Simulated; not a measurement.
# I(V) of Pt(111) / 5.0 Å / 5 layers Tc(0001) / 4.5 Å / Pt(111), part 2 of 2

Aim: the current through Pt(111) / 5.0 Å / 5 layers Tc(0001) / 4.5 Å / Pt(111) against voltage, with the density solved under bias.

unnamed code; plane-wave DFT, PBE, PAW files; density and current solved under bias between two reservoirs (Landauer), atoms on ideal sites; PAW set dft+soft_1.

So far. Step 2 (With a voltage probe of 50 meV): The biased cycles converged, and the potential of a lead differs from one period to the next by at most 29 meV, within some hundredths of an eV as wanted.

## 3. Coherent transport alone

The probe is taken away, which leaves coherent transport: elastic scattering and the film's resonances stay, the loss of phase and energy in the film goes, and states bound in the film are filled by rule, by the side they lie on.

c

input.yaml

```yaml
crystal:
  lattice:
    - [2.7731313745, 0.0, 0.0]
    - [-1.3865656872, 2.4016022183, 0.0]
    - [0.0, 0.0, 77.3721246994]
  atoms:
    - { symbol: Pt, position: [0.0, 0.0, 0.0904718596] }
    - { symbol: Pt, position: [0.3333333333, 0.6666666667, 0.1197363045] }
    - { symbol: Pt, position: [0.6666666667, 0.3333333333, 0.1490007495] }
    - { symbol: Pt, position: [0.0, 0.0, 0.1782651945] }
    - { symbol: Pt, position: [0.3333333333, 0.6666666667, 0.2075296395] }
    - { symbol: Pt, position: [0.6666666667, 0.3333333333, 0.2367940844] }
    - { symbol: Pt, position: [0.0, 0.0, 0.2660585294] }
    - { symbol: Pt, position: [0.3333333333, 0.6666666667, 0.2953229744] }
    - { symbol: Pt, position: [0.6666666667, 0.3333333333, 0.3245874193] }
    - { symbol: Pt, position: [0.0, 0.0, 0.3538518643] }
    - { symbol: Pt, position: [0.3333333333, 0.6666666667, 0.3831163093] }
    - { symbol: Tc, position: [0.6666666667, 0.3333333333, 0.4477390661] }
    - { symbol: Tc, position: [0.3333333333, 0.6666666667, 0.475485102] }
    - { symbol: Tc, position: [0.6666666667, 0.3333333333, 0.5032311378] }
    - { symbol: Tc, position: [0.3333333333, 0.6666666667, 0.5309771737] }
    - { symbol: Tc, position: [0.6666666667, 0.3333333333, 0.5587232096] }
    - { symbol: Pt, position: [0.0, 0.0, 0.6168836907] }
    - { symbol: Pt, position: [0.3333333333, 0.6666666667, 0.6461481357] }
    - { symbol: Pt, position: [0.6666666667, 0.3333333333, 0.6754125807] }
    - { symbol: Pt, position: [0.0, 0.0, 0.7046770256] }
    - { symbol: Pt, position: [0.3333333333, 0.6666666667, 0.7339414706] }
    - { symbol: Pt, position: [0.6666666667, 0.3333333333, 0.7632059156] }
    - { symbol: Pt, position: [0.0, 0.0, 0.7924703605] }
    - { symbol: Pt, position: [0.3333333333, 0.6666666667, 0.8217348055] }
    - { symbol: Pt, position: [0.6666666667, 0.3333333333, 0.8509992505] }
    - { symbol: Pt, position: [0.0, 0.0, 0.8802636955] }
    - { symbol: Pt, position: [0.3333333333, 0.6666666667, 0.9095281404] }
kpoints:
  mp_grid: { grid: [8, 8, 1] }
hamiltonian:
  xc: pbe
  pseudopotentials: { kind: paw, paw: { Pt: "soft_1/Pt.paw" } }
scf:
  occupations: { method: fermi_dirac, width: 0.1 }
  max_iter: 80
output:
  current_voltage:
    leads: [[4, 5], [20, 21]]
    bias: [0.5]
    kmesh: [16, 16]
    de: 0.036
    electrode_ends: [10, 16]
  write_potential: true
  write_density: true
  volumetric_format: npy
```

Run with:

```sh
$ dft run input.yaml --threads 4 --pin off --max-ram 15360MiB --backend cpu --events-out ev --progress --plain --runs-dir out
```

Numbers of over 12 decimals in the logs are rounded to 6 here.

Output:

```text
[...]
Crystal: 27 atoms, lattice volume = 515.295 Å³
Basis set: ecut = 500 eV, 12907 PW (Γ)
Bands: 283, of which v1, the nominal top of the filled ones, is band 236 counted from 1 (235 counted from 0)
Symmetry: 6 space group operations
[...]
k-points: 10 of 64 (time reversal used)
[...]
SCF iter   1: F=—  HF=-302585.260170 eV  |F-HF|=—  |Δ(HF+E_count)|=         —  Δρ=1.99e-1  dr2=3.27e4  ethr=3.10e-3  ⟨swp⟩=6.7  Hψ=10312  notcnv=0  defer=74
[...]
SCF iter  18: F=-302529.703121 eV  HF=-302529.703121 eV  |F-HF|=6.94e-8  |Δ(HF+E_count)|=   1.79e-8  Δρ=1.78e-6  dr2=7.21e-8  ethr=2.12e-11  ⟨swp⟩=12.3  Hψ=10035  notcnv=0
SCF 1 converged in 18 iterations: F = -302529.703121 eV  dr2 = 7.21e-8
[...]
bias +0 V, iteration  1: dr2 1.95e-1 eV, mean Fermi level 16.9758 eV
bias +0 V, iteration  2: dr2 1.28e-2 eV, mean Fermi level 16.9744 eV
bias +0 V, iteration  3: dr2 2.64e-3 eV, mean Fermi level 16.9761 eV
bias +0 V, iteration  4: dr2 3.08e-4 eV, mean Fermi level 16.9766 eV
bias +0 V, iteration  5: dr2 1.10e-4 eV, mean Fermi level 16.9771 eV
bias +0 V, iteration  6: dr2 1.90e-5 eV, mean Fermi level 16.9770 eV
bias +0 V, iteration  7: dr2 5.45e-6 eV, mean Fermi level 16.9770 eV
bias +0 V, iteration  8: dr2 3.60e-7 eV, mean Fermi level 16.9769 eV
bias +0 V, iteration  9: dr2 4.57e-8 eV, mean Fermi level 16.9769 eV
bias +0.5 V, iteration  1: dr2 2.98e3 eV, mean Fermi level 17.0183 eV
bias +0.5 V, iteration  2: dr2 5.32e2 eV, mean Fermi level 17.0032 eV
bias +0.5 V, iteration  3: dr2 2.00e1 eV, mean Fermi level 16.9909 eV
bias +0.5 V, iteration  4: dr2 1.94e0 eV, mean Fermi level 16.9948 eV
bias +0.5 V, iteration  5: dr2 6.68e-1 eV, mean Fermi level 16.9910 eV
bias +0.5 V, iteration  6: dr2 3.91e-1 eV, mean Fermi level 16.9920 eV
bias +0.5 V, iteration  7: dr2 9.97e-2 eV, mean Fermi level 16.9921 eV
bias +0.5 V, iteration  8: dr2 7.90e-4 eV, mean Fermi level 16.9925 eV
bias +0.5 V, iteration  9: dr2 1.12e-3 eV, mean Fermi level 16.9926 eV
bias +0.5 V, iteration 10: dr2 4.14e-4 eV, mean Fermi level 16.9931 eV
bias +0.5 V, iteration 11: dr2 1.79e-4 eV, mean Fermi level 16.9933 eV
bias +0.5 V, iteration 12: dr2 2.30e-5 eV, mean Fermi level 16.9932 eV
bias +0.5 V, iteration 13: dr2 8.01e-6 eV, mean Fermi level 16.9931 eV
bias +0.5 V, iteration 14: dr2 1.42e-6 eV, mean Fermi level 16.9931 eV
bias +0.5 V, iteration 15: dr2 1.99e-7 eV, mean Fermi level 16.9931 eV
bias +0.5 V, iteration 16: dr2 3.58e-8 eV, mean Fermi level 16.9931 eV
transmission: 186 of 1860 steps passed
transmission: 372 of 1860 steps passed
[...]
transmission: 1860 of 1860 steps passed
[...]
SCF converged after 18 iterations
Free energy (F): -302529.703121 eV
[...]
Internal energy: -302528.204100 eV  (E = F + TS)
E sigma→0 (E₀):  -302528.953611 eV
Entropy (-TS):   -1.499021 eV (-55.519 meV/atom)
Fermi energy:    16.972568 eV
[...]
--- Band table (eV; the first three rows and the last of 10) ---
  k-point 0: bands = [... 232 lower, 15.7992, 15.8825, 16.0152, 16.0152, 16.0608, 16.0608, 16.0614, 16.0614, ... 43 higher]
  k-point 1: bands = [... 232 lower, 15.8940, 15.9310, 15.9572, 16.0026, 16.0966, 16.0971, 16.1116, 16.2607, ... 43 higher]
  k-point 2: bands = [... 232 lower, 16.0332, 16.0483, 16.1833, 16.1837, 16.3179, 16.4660, 16.4667, 16.6005, ... 43 higher]
  k-point 9: bands = [... 232 lower, 17.0086, 17.0088, 17.0263, 17.0269, 17.8548, 18.6467, 18.6627, 19.2639, ... 43 higher]
--- Current–voltage curve ---
[...]
electrodes : end at 29.64 and 47.73 Å
  density    : 302 bands, filled at a thermal energy of 1.000e-1 eV; current at 300 K
[...]
At 0 V the conductance is 5.5902e-6 S, 8.3937e13 S/m².
  At 0.5 V, more electrons lie in bound states, which couple to no lead and are filled by their side, than have moved since 0 V: before a thin film that holds them the field can be low. See output.current_voltage.electrode_ends.
```

Wall time 13 min (4 threads of Arm Neoverse V1, shared host); peak memory 4.6 GiB; 48 min of CPU time.

This step gave:

- conductance at 0 V: 8.39e13 S/m²
- conductance at 0 V per cell: 0.07215 G₀
- current at 0.5 V: 3.01e-6 A
- voltage drop at 0.5 V: 0.4908 V
- I/V at the lowest positive bias, per cell: 0.07763 G₀

Cell area 6.660 Å². Current through one cell, I against bias:

| bias (V) | current through one cell, I (μA) |
| --- | --- |
| 0.000 | 0 |
| 0.500 | 3.01 |

Curves for up to five of the biases; the window between the two Fermi levels is ±V/2. Table of transmission per spin, zone mean by energy, zero at the mean Fermi level; read off at these points:

| energy (eV) | 0 V | 0.5 V |
| --- | --- | --- |
| -0.540 | - | 0.0695 |
| -0.504 | - | 0.0653 |
| -0.468 | - | 0.0589 |
| -0.432 | - | 0.0753 |
| -0.396 | - | 0.0850 |
| -0.360 | - | 0.0675 |
| -0.324 | - | 0.0668 |
| -0.288 | 0.0624 | 0.0432 |
| -0.252 | 0.0673 | 0.0750 |
| -0.216 | 0.0564 | 0.126 |
| -0.180 | 0.0464 | 0.125 |
| -0.144 | 0.101 | 0.0779 |
| -0.108 | 0.0910 | 0.0649 |
| -0.072 | 0.126 | 0.0748 |
| -0.036 | 0.0714 | 0.0958 |
| 0.000 | 0.0617 | 0.114 |
| 0.036 | 0.0665 | 0.0744 |
| 0.072 | 0.0876 | 0.0511 |
| 0.108 | 0.0798 | 0.0399 |
| 0.144 | 0.0625 | 0.0428 |
| 0.180 | 0.0407 | 0.0567 |
| 0.216 | 0.0376 | 0.0823 |
| 0.252 | 0.0430 | 0.0819 |
| 0.288 | 0.0600 | 0.0976 |
| 0.324 | - | 0.147 |
| 0.360 | - | 0.125 |
| 0.396 | - | 0.114 |
| 0.432 | - | 0.0913 |
| 0.468 | - | 0.0424 |
| 0.504 | - | 0.0665 |
| 0.540 | - | 0.114 |

Open channels of the leads at 0 V, zone mean against energy, zero at the Fermi level:

| energy (eV) | channels left | channels right |
| --- | --- | --- |
| -0.288 | 1.91 | 1.91 |
| -0.252 | 1.91 | 1.91 |
| -0.216 | 1.81 | 1.81 |
| -0.180 | 2 | 2 |
| -0.144 | 2.05 | 2.05 |
| -0.108 | 1.98 | 1.98 |
| -0.072 | 2 | 2 |
| -0.036 | 1.98 | 1.98 |
| 0.000 | 1.84 | 1.84 |
| 0.036 | 1.82 | 1.82 |
| 0.072 | 1.62 | 1.62 |
| 0.108 | 1.35 | 1.35 |
| 0.144 | 1.30 | 1.30 |
| 0.180 | 1.23 | 1.23 |
| 0.216 | 1.16 | 1.16 |
| 0.252 | 1.09 | 1.09 |
| 0.288 | 1.07 | 1.07 |

Table of Hartree potential energy less that at 0 V, planar mean, 0.5 V by z:

| z (Å) | Hartree potential energy less that at 0 V, planar mean, 0.5 V (eV) |
| --- | --- |
| 0.0 | 0.0137 |
| 2.5 | 0.129 |
| 5.0 | 0.240 |
| 7.5 | 0.266 |
| 10.0 | 0.266 |
| 12.5 | 0.265 |
| 15.0 | 0.262 |
| 17.5 | 0.261 |
| 20.0 | 0.261 |
| 22.5 | 0.262 |
| 25.0 | 0.265 |
| 27.5 | 0.265 |
| 30.0 | 0.260 |
| 32.5 | 0.0675 |
| 35.0 | -0.0460 |
| 37.5 | -0.108 |
| 40.0 | -0.117 |
| 42.5 | -0.0945 |
| 45.0 | -0.0948 |
| 47.5 | -0.230 |
| 50.0 | -0.233 |
| 52.5 | -0.232 |
| 55.0 | -0.230 |
| 57.5 | -0.228 |
| 60.0 | -0.228 |
| 62.5 | -0.230 |
| 65.0 | -0.232 |
| 67.5 | -0.233 |
| 70.0 | -0.233 |
| 72.5 | -0.207 |
| 75.0 | -0.0960 |

The conductance at 0 V is 8.4e13 S/m², 0.84 % under the 8.5e13 S/m² of the last finished run.

## 4. What came out

```
conductance at 0 V, with the probe       : 8.5e13 S/m²
current density at 0.5 V, with the probe : 4.27e13 A/m²
voltage drop at 0.5 V, with the probe    : 0.491 V
```

In words: With the voltage probe the junction passes 4.3e13 A/m² at 0.5 V and has a conductance of 8.5e13 S/m² at 0 V. With 0.073 G0 per surface cell the junction lies between tunnelling and contact. 98.2 % of the bias falls between the cuts in the two leads at 0.5 V, the rest at the reservoirs. On every other k-point the current with the probe differs by up to 4.9 % (at 0.5 V), a sign, though no proof, that the mesh serves. On every other k-point the current without the probe differs by up to 5.3 % (at 0.5 V), a sign, though no proof, that the mesh serves. With the voltage probe the current at 0.5 V is 0.946 times that of coherent transport alone; a probe lets electrons enter the film and leave at another wavevector and energy, and it also changes the film's filling under bias. Spin-orbit coupling is left out, which matters for Pt. Tc(0001) is stretched by 1.2 % in plane to fit Pt(111), at its own atomic volume.

[Logs are printed without paths, hosts, clocks, repeated set-up lines and the standing remarks that a program may print on its own settings, such as how far it seeks lower states.]

[Hosts, paths, dates, database ids (printed as entryN), source tags and the programs' standing remarks are cut or masked in the printed files.]
